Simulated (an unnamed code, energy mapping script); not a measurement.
# VO in the zinc-blende structure: energy mapping under LDA+U (2.11 eV), part 2 of 2

Wanted: the magnetic order of VO in the zinc-blende structure, its couplings and an estimate of its ordering temperature, by LDA+U (2.11 eV).

LDA with U = 2.11 eV on V d, ortho-atomic projectors; plane waves, U on orthogonalised atomic orbitals unless named otherwise, collinear spin, no spin–orbit coupling.

So far. Step 4 (Compensated +− start in cell A (4 atoms)): The run ends antiferromagnetic, 62.45 meV a magnetic atom above the parallel order of its cell (energies taken at zero occupation width, not the printed F). Step 5 (Order 3: parallel, cell B of 4 atoms): The run ends ferromagnetic. For each magnetic atom its energy differs from the parallel run of the first cell by -0.41 meV, an error that one common reference would have brought in.

### Step 6. Compensated +− start in cell B (4 atoms)

This order reverses 6 of the 12 neighbours at 3.28 Å, 6 of the 6 neighbours at 4.64 Å and 12 of the 24 neighbours at 5.69 Å, counted for an average magnetic atom.

Input file input.yaml:

```yaml
crystal:
  lattice:
    - [0.0, -2.321279894, -2.321279894]
    - [-2.321279894, 0.0, -2.321279894]
    - [2.321279894, 2.321279894, -4.642559788]
  atoms:
    - { symbol: V, position: [0.5, 0.5, 0.5], spin: 2.0 }
    - { symbol: V, position: [0.0, 0.0, 0.0], spin: -2.0 }
    - { symbol: O, position: [0.125, 0.125, 0.625] }
    - { symbol: O, position: [0.625, 0.625, 0.125] }
magnetization:
  spin_polarized: true
kpoints:
  mp_grid: { grid: [14, 14, 14] }
hamiltonian:
  xc: lda
  hubbard:
    sites:
      - { species: V, l: d, u_eff: 2.11 }
      - { site: 0, l: d, u_eff: 2.11, starting_ns: [{ spin: up, occupation_matrix: v1_major }, { spin: down, occupation_matrix: v1_minor }] }
      - { site: 1, l: d, u_eff: 2.11, starting_ns: [{ spin: up, occupation_matrix: v1_minor }, { spin: down, occupation_matrix: v1_major }] }
    projectors: ortho-atomic
    occupation_matrices:
      v1_major:
        matrix:
          - [0.952, 0.0, 0.0, 0.0, 0.0]
          - [0.0, 0.394, 0.0, 0.0, 0.0]
          - [0.0, 0.0, 0.394, 0.0, 0.0]
          - [0.0, 0.0, 0.0, 0.952, 0.0]
          - [0.0, 0.0, 0.0, 0.0, 0.394]
      v1_minor:
        matrix:
          - [0.052, 0.0, 0.0, 0.0, 0.0]
          - [0.0, 0.159, 0.0, 0.0, 0.0]
          - [0.0, 0.0, 0.159, 0.0, 0.0]
          - [0.0, 0.0, 0.0, 0.052, 0.0]
          - [0.0, 0.0, 0.0, 0.0, 0.159]
scf:
  occupations: { method: fermi_dirac, width: 0.05 }
output:
  eigenvalues: true
```

Run with:

```console
$ dft run input.yaml --threads 4 --pin off --max-ram 8192MiB --backend cpu --events-out ev --progress --plain --runs-dir out
```

Numbers of over 12 decimals in the logs are rounded to 6 here.

The log of the run:

```text
[...]
Crystal: 4 atoms, lattice volume = 50.031 Å³
Basis set: ecut = 420 eV, 1007 PW (Γ)
Bands: 26, of which v1, the nominal top of the filled ones, is band 19 counted from 1 (18 counted from 0)
Symmetry: 6 space group operations
[...]
k-points: 288 of 2744 (time reversal used)
[...]
Starting moments: Σ|m| = 4 μB on 2 of 4 sites
[...]
k-point 1 ↑: bands = [... 15 lower, 5.7745, 10.3357, 10.3357, 11.0151, 12.1801, 13.7055, 13.7055, 14.3539, ... 3 higher]
  k-point 2 ↑: bands = [... 15 lower, 5.7724, 10.3167, 10.3167, 11.1816, 12.2509, 13.6327, 13.6327, 14.4414, ... 3 higher]
  k-point 287 ↓: bands = [... 15 lower, 6.0213, 10.1883, 10.6363, 11.0407, 11.4663, 12.9768, 13.1603, 14.0447, ... 3 higher]
Occupation matrices written to <dir>
[key lines of the parts left out:]
SCF converged after 13 iterations
Magnetization: 0.0000 μB (19.0000 up, 19.0000 down)
Free energy (F): -6829.223692 eV
Fermi energy:    11.739028 eV
```

Elapsed: 14 s, on 4 threads of Arm Neoverse V1, shared host; peak memory 0.9 GiB; 53 s of CPU time.

The run ends antiferromagnetic, 36.40 meV a magnetic atom above the parallel order of its cell (energies taken at zero occupation width, not the printed F).

### Step 7. Parallel start in cell C (6 atoms)

A new cell needs its own zero of energy.

Input file input.yaml:

```yaml
crystal:
  lattice:
    - [0.0, -2.321279894, -2.321279894]
    - [-4.642559788, 0.0, 0.0]
    - [2.321279894, 4.642559788, -2.321279894]
  atoms:
    - { symbol: V, position: [0.666666667, 0.666666667, 0.333333333], spin: 2.0 }
    - { symbol: V, position: [0.333333333, 0.333333333, 0.666666667], spin: 2.0 }
    - { symbol: V, position: [0.0, 0.0, 0.0], spin: 2.0 }
    - { symbol: O, position: [0.166666667, 0.416666667, 0.333333333] }
    - { symbol: O, position: [0.833333333, 0.083333333, 0.666666667] }
    - { symbol: O, position: [0.5, 0.75, 0.0] }
magnetization:
  spin_polarized: true
kpoints:
  mp_grid: { grid: [13, 13, 13] }
hamiltonian:
  xc: lda
  hubbard:
    sites:
      - { species: V, l: d, u_eff: 2.11 }
      - { site: 0, l: d, u_eff: 2.11, starting_ns: [{ spin: up, occupation_matrix: v1_major }, { spin: down, occupation_matrix: v1_minor }] }
      - { site: 1, l: d, u_eff: 2.11, starting_ns: [{ spin: up, occupation_matrix: v1_major }, { spin: down, occupation_matrix: v1_minor }] }
      - { site: 2, l: d, u_eff: 2.11, starting_ns: [{ spin: up, occupation_matrix: v1_major }, { spin: down, occupation_matrix: v1_minor }] }
    projectors: ortho-atomic
    occupation_matrices:
      v1_major:
        matrix:
          - [0.952, 0.0, 0.0, 0.0, 0.0]
          - [0.0, 0.394, 0.0, 0.0, 0.0]
          - [0.0, 0.0, 0.394, 0.0, 0.0]
          - [0.0, 0.0, 0.0, 0.952, 0.0]
          - [0.0, 0.0, 0.0, 0.0, 0.394]
      v1_minor:
        matrix:
          - [0.052, 0.0, 0.0, 0.0, 0.0]
          - [0.0, 0.159, 0.0, 0.0, 0.0]
          - [0.0, 0.0, 0.159, 0.0, 0.0]
          - [0.0, 0.0, 0.0, 0.052, 0.0]
          - [0.0, 0.0, 0.0, 0.0, 0.159]
scf:
  occupations: { method: fermi_dirac, width: 0.05 }
output:
  eigenvalues: true
```

The log of the run:

```text
[...]
Crystal: 6 atoms, lattice volume = 75.047 Å³
Basis set: ecut = 420 eV, 1527 PW (Γ)
Bands: 38, of which v1, the nominal top of the filled ones, is band 29 counted from 1 (28 counted from 0)
Symmetry: 12 space group operations
[...]
k-points: 343 of 2197 (time reversal used)
[...]
Starting moments: Σ|m| = 6 μB on 3 of 6 sites
[...]
k-point 1 ↑: bands = [... 25 lower, 10.0975, 10.1100, 10.1669, 10.3247, 10.5276, 10.6437, 10.9216, 11.0583, ... 5 higher]
  k-point 2 ↑: bands = [... 25 lower, 10.0681, 10.1157, 10.2176, 10.3692, 10.6084, 10.8396, 10.8788, 11.1281, ... 5 higher]
  k-point 342 ↓: bands = [... 25 lower, 11.9708, 13.1715, 13.5727, 13.5727, 14.3938, 14.3939, 14.4726, 14.4726, ... 5 higher]
Occupation matrices written to <dir>
[key lines of the parts left out:]
SCF converged after 14 iterations
Magnetization: 7.6828 μB (32.3414 up, 24.6586 down)
Free energy (F): -10243.942428 eV
Fermi energy:    11.920091 eV
```

It took 76 s on 4 threads; peak memory 1.7 GiB; 4.9 min of CPU time.

The run ends ferromagnetic. For each magnetic atom its energy differs from the parallel run of the first cell by -0.26 meV, an error that one common reference would have brought in.

### Step 8. Uncompensated ++− start in cell C (6 atoms)

This order reverses 6.67 of the 12 neighbours at 3.28 Å, 2.67 of the 6 neighbours at 4.64 Å and 8 of the 24 neighbours at 5.69 Å, counted for an average magnetic atom.

input.yaml: that of step 7 with these lines changed.

```diff
@@ -8,3 +8,3 @@
     - { symbol: V, position: [0.333333333, 0.333333333, 0.666666667], spin: 2.0 }
-    - { symbol: V, position: [0.0, 0.0, 0.0], spin: 2.0 }
+    - { symbol: V, position: [0.0, 0.0, 0.0], spin: -2.0 }
     - { symbol: O, position: [0.166666667, 0.416666667, 0.333333333] }
@@ -23,3 +23,3 @@
       - { site: 1, l: d, u_eff: 2.11, starting_ns: [{ spin: up, occupation_matrix: v1_major }, { spin: down, occupation_matrix: v1_minor }] }
-      - { site: 2, l: d, u_eff: 2.11, starting_ns: [{ spin: up, occupation_matrix: v1_major }, { spin: down, occupation_matrix: v1_minor }] }
+      - { site: 2, l: d, u_eff: 2.11, starting_ns: [{ spin: up, occupation_matrix: v1_minor }, { spin: down, occupation_matrix: v1_major }] }
     projectors: ortho-atomic
```

The log of the run:

```text
[...]
Crystal: 6 atoms, lattice volume = 75.047 Å³
Basis set: ecut = 420 eV, 1527 PW (Γ)
Bands: 38, of which v1, the nominal top of the filled ones, is band 29 counted from 1 (28 counted from 0)
Symmetry: 4 space group operations
[...]
k-points: 343 of 2197 (time reversal used)
[...]
Starting moments: Σ|m| = 6 μB on 3 of 6 sites
[...]
k-point 1 ↑: bands = [... 25 lower, 10.2504, 10.3111, 10.5390, 10.8998, 10.9401, 11.1254, 12.7413, 13.1468, ... 5 higher]
  k-point 2 ↑: bands = [... 25 lower, 10.2530, 10.3176, 10.5134, 10.8883, 11.1482, 11.3143, 12.7837, 13.1422, ... 5 higher]
  k-point 342 ↓: bands = [... 25 lower, 10.6908, 11.0900, 11.2879, 12.2375, 13.1276, 13.7409, 13.9104, 14.0400, ... 5 higher]
Occupation matrices written to <dir>
[key lines of the parts left out:]
SCF converged after 16 iterations
Magnetization: 2.3509 μB (29.6754 up, 27.3246 down)
Free energy (F): -10243.811330 eV
Fermi energy:    11.693982 eV
```

The job ended after 86 s (4 threads; peak memory 1.8 GiB).

The run ends ferrimagnetic, 43.66 meV a magnetic atom above the parallel order of its cell (energies taken at zero occupation width, not the printed F).

### Step 9. Run 7 (parallel; cell D, 6 atoms)

The parallel order again, as the reference for this cell.

This run holds the same structure in another cell (b 4.643 → 3.283 Å, c 5.686 → 8.041 Å, α 114.1 → 90.0°, β 106.8 → 90.0°, γ 90.0 → 120.0°).

Input file input.yaml:

```yaml
crystal:
  lattice:
    - [0.0, 2.321279894, 2.321279894]
    - [-2.321279894, 0.0, -2.321279894]
    - [-4.642559788, -4.642559788, 4.642559788]
  atoms:
    - { symbol: V, position: [0.0, 0.0, 0.0], spin: 2.0 }
    - { symbol: V, position: [0.333333333, 0.666666667, 0.666666667], spin: 2.0 }
    - { symbol: V, position: [0.666666667, 0.333333333, 0.333333333], spin: 2.0 }
    - { symbol: O, position: [0.333333333, 0.666666667, 0.916666667] }
    - { symbol: O, position: [0.666666667, 0.333333333, 0.583333333] }
    - { symbol: O, position: [0.0, 0.0, 0.25] }
magnetization:
  spin_polarized: true
kpoints:
  mp_grid: { grid: [14, 14, 5] }
hamiltonian:
  xc: lda
  hubbard:
    sites:
      - { species: V, l: d, u_eff: 2.11 }
      - { site: 0, l: d, u_eff: 2.11, starting_ns: [{ spin: up, occupation_matrix: v1_major }, { spin: down, occupation_matrix: v1_minor }] }
      - { site: 1, l: d, u_eff: 2.11, starting_ns: [{ spin: up, occupation_matrix: v1_major }, { spin: down, occupation_matrix: v1_minor }] }
      - { site: 2, l: d, u_eff: 2.11, starting_ns: [{ spin: up, occupation_matrix: v1_major }, { spin: down, occupation_matrix: v1_minor }] }
    projectors: ortho-atomic
    occupation_matrices:
      v1_major:
        matrix:
          - [0.952, 0.0, 0.0, 0.0, 0.0]
          - [0.0, 0.394, 0.0, 0.0, 0.0]
          - [0.0, 0.0, 0.394, 0.0, 0.0]
          - [0.0, 0.0, 0.0, 0.952, 0.0]
          - [0.0, 0.0, 0.0, 0.0, 0.394]
      v1_minor:
        matrix:
          - [0.052, 0.0, 0.0, 0.0, 0.0]
          - [0.0, 0.159, 0.0, 0.0, 0.0]
          - [0.0, 0.0, 0.159, 0.0, 0.0]
          - [0.0, 0.0, 0.0, 0.052, 0.0]
          - [0.0, 0.0, 0.0, 0.0, 0.159]
scf:
  occupations: { method: fermi_dirac, width: 0.05 }
output:
  eigenvalues: true
```

The log of the run:

```text
[...]
Crystal: 6 atoms, lattice volume = 75.047 Å³
Basis set: ecut = 420 eV, 1515 PW (Γ)
Bands: 38, of which v1, the nominal top of the filled ones, is band 29 counted from 1 (28 counted from 0)
Symmetry: 18 space group operations
[...]
k-points: 104 of 980 (time reversal used)
[...]
Starting moments: Σ|m| = 6 μB on 3 of 6 sites
[...]
k-point 1 ↑: bands = [... 25 lower, 10.0954, 10.1288, 10.1288, 10.3718, 10.3718, 10.7598, 11.6431, 12.1929, ... 5 higher]
  k-point 2 ↑: bands = [... 25 lower, 10.0758, 10.0774, 10.0774, 10.4704, 10.4704, 11.2941, 11.4410, 11.9265, ... 5 higher]
  k-point 103 ↓: bands = [... 25 lower, 11.9497, 12.1856, 13.5035, 13.5375, 13.6994, 14.4163, 14.5346, 14.5597, ... 5 higher]
Occupation matrices written to <dir>
[key lines of the parts left out:]
SCF converged after 14 iterations
Magnetization: 7.7444 μB (32.3722 up, 24.6278 down)
Free energy (F): -10243.942442 eV
Fermi energy:    11.917653 eV
```

The job ended after 24 s (4 threads; peak memory 0.73 GiB; 93 s of CPU time).

The run ends ferromagnetic. For each magnetic atom its energy differs from the parallel run of the first cell by -0.32 meV, an error that one common reference would have brought in.

### Step 10. Uncompensated ++− start in cell D (6 atoms)

This order reverses 4 of the 12 neighbours at 3.28 Å, 4 of the 6 neighbours at 4.64 Å and 12 of the 24 neighbours at 5.69 Å, counted for an average magnetic atom.

input.yaml: that of step 9 with these lines changed.

```diff
@@ -8,3 +8,3 @@
     - { symbol: V, position: [0.333333333, 0.666666667, 0.666666667], spin: 2.0 }
-    - { symbol: V, position: [0.666666667, 0.333333333, 0.333333333], spin: 2.0 }
+    - { symbol: V, position: [0.666666667, 0.333333333, 0.333333333], spin: -2.0 }
     - { symbol: O, position: [0.333333333, 0.666666667, 0.916666667] }
@@ -23,3 +23,3 @@
       - { site: 1, l: d, u_eff: 2.11, starting_ns: [{ spin: up, occupation_matrix: v1_major }, { spin: down, occupation_matrix: v1_minor }] }
-      - { site: 2, l: d, u_eff: 2.11, starting_ns: [{ spin: up, occupation_matrix: v1_major }, { spin: down, occupation_matrix: v1_minor }] }
+      - { site: 2, l: d, u_eff: 2.11, starting_ns: [{ spin: up, occupation_matrix: v1_minor }, { spin: down, occupation_matrix: v1_major }] }
     projectors: ortho-atomic
```

The log of the run:

```text
[...]
Crystal: 6 atoms, lattice volume = 75.047 Å³
Basis set: ecut = 420 eV, 1515 PW (Γ)
Bands: 38, of which v1, the nominal top of the filled ones, is band 29 counted from 1 (28 counted from 0)
Symmetry: 6 space group operations
[...]
k-points: 104 of 980 (time reversal used)
[...]
Starting moments: Σ|m| = 6 μB on 3 of 6 sites
[...]
k-point 1 ↑: bands = [... 25 lower, 10.0917, 10.3126, 10.3126, 10.9953, 11.9100, 12.6943, 13.3935, 13.3935, ... 5 higher]
  k-point 2 ↑: bands = [... 25 lower, 10.0703, 10.3419, 10.3419, 11.4695, 11.7887, 12.3492, 13.4783, 13.4783, ... 5 higher]
  k-point 103 ↓: bands = [... 25 lower, 10.7253, 11.0948, 11.4114, 11.9985, 12.9714, 13.0635, 13.7955, 13.9118, ... 5 higher]
Occupation matrices written to <dir>
[key lines of the parts left out:]
SCF converged after 16 iterations
Magnetization: 2.5562 μB (29.7781 up, 27.2219 down)
Free energy (F): -10243.921425 eV
Fermi energy:    11.809501 eV
```

It took 23 s on 4 threads; peak memory 0.74 GiB.

The run ends ferrimagnetic, 7.07 meV a magnetic atom above the parallel order of its cell (energies taken at zero occupation width, not the printed F).

### Step 11. From energies to couplings

Each energy difference is a sum of couplings weighted by the pairs that the order reverses. A few near shells are fitted to the differences by least squares. Energies are those extrapolated to zero occupation width, not the free energies F.

Energies from the parallel order of the same cell:

| order | atoms | energy (meV a magnetic atom) | moments (μB) | moments kept as typed | opposed neighbours at 3.28, 4.64, 5.69 Å |
| --- | --- | --- | --- | --- | --- |
| parallel in cell A | 4 | 0.00 | 1.79 | yes | 0, 0, 0 |
| compensated +− in cell A | 4 | 62.45 | 1.67 | yes | 8, 0, 16 |
| parallel in cell B | 4 | 0.00 | 1.79 | yes | 0, 0, 0 |
| compensated +− in cell B | 4 | 36.40 | 1.71 | yes | 6, 6, 12 |
| parallel in cell C | 6 | 0.00 | 1.79 | yes | 0, 0, 0 |
| uncompensated ++− in cell C | 6 | 43.66 | 1.69 to 1.70 | yes | 6.67, 2.67, 8 |
| parallel in cell D | 6 | 0.00 | 1.80 | yes | 0, 0, 0 |
| uncompensated ++− in cell D | 6 | 7.07 | 1.74 to 1.80 | yes | 4, 4, 12 |

Couplings from the energies, with E = −Σ J e·e over ordered pairs:

| pair | distance (Å) | neighbours | J (meV) |
| --- | --- | --- | --- |
| V–V | 3.28 | 12 | 4.95 |
| V–V | 4.64 | 6 | -1.31 |
| V–V | 5.69 | 24 | -0.608 |

These orders cannot tell some unfitted shells from fitted ones: the value at 3.28 Å holds J(3.28) + 4 J(8.69); other unfitted shells add to the values wholly or in part.

Adding the shell at 6.57 Å gives 6.0, -0.87, -1.0 and -1.1 meV, an exact solve that tests nothing.

Limits of this fit: it misses the energies by up to 7.4 meV, so no temperature is drawn.

### Step 12. What came out

* lowest order tried: parallel
* largest fitted value (a combination of shells), V–V at 3.28 Å: 4.95 meV

What this shows: Of the orders tried, VO in the zinc-blende structure prefers parallel moments under LDA+U (2.11 eV). The largest fitted value is 4.9 meV, at 3.28 Å. It is a combination of shells that these orders cannot split, so neither its size nor its sign can be laid on that pair alone. The orders also reverse pairs at 6.57 Å, which are not fitted, so the fitted values hold their part too. With 4 differences for 3 couplings the fit misses by 7.4 meV at most, which is not small: farther shells, terms beyond the Heisenberg form or the mesh can cause that. In the fitted orders moments change by up to 6.6 % against the parallel run of the same cell, so the mapping is rough. Every order is gapless on its mesh at this level. In a metal exchange reaches farther, and a short model of fixed moments is less apt; where the compound is in fact an insulator, these couplings come from a wrongly metallic state. The cell was built from a prototype and relaxed; a distortion that needs a larger cell, or another structure that the compound may prefer, is not captured.

[Logs and program files are shortened in this print: banners, set-up blocks, solver, clock and traceback lines can be left out without a mark of their own.]

[Logs are printed without paths, hosts, clocks, repeated set-up lines and the standing remarks that a program may print on its own settings, such as how far it seeks lower states.]

[Hosts, paths, dates, database ids (printed as entryN), source tags and the programs' standing remarks are cut or masked in the printed files.]

[Where a cell is said to come from a database of computed structures, the database is the Materials Project.]
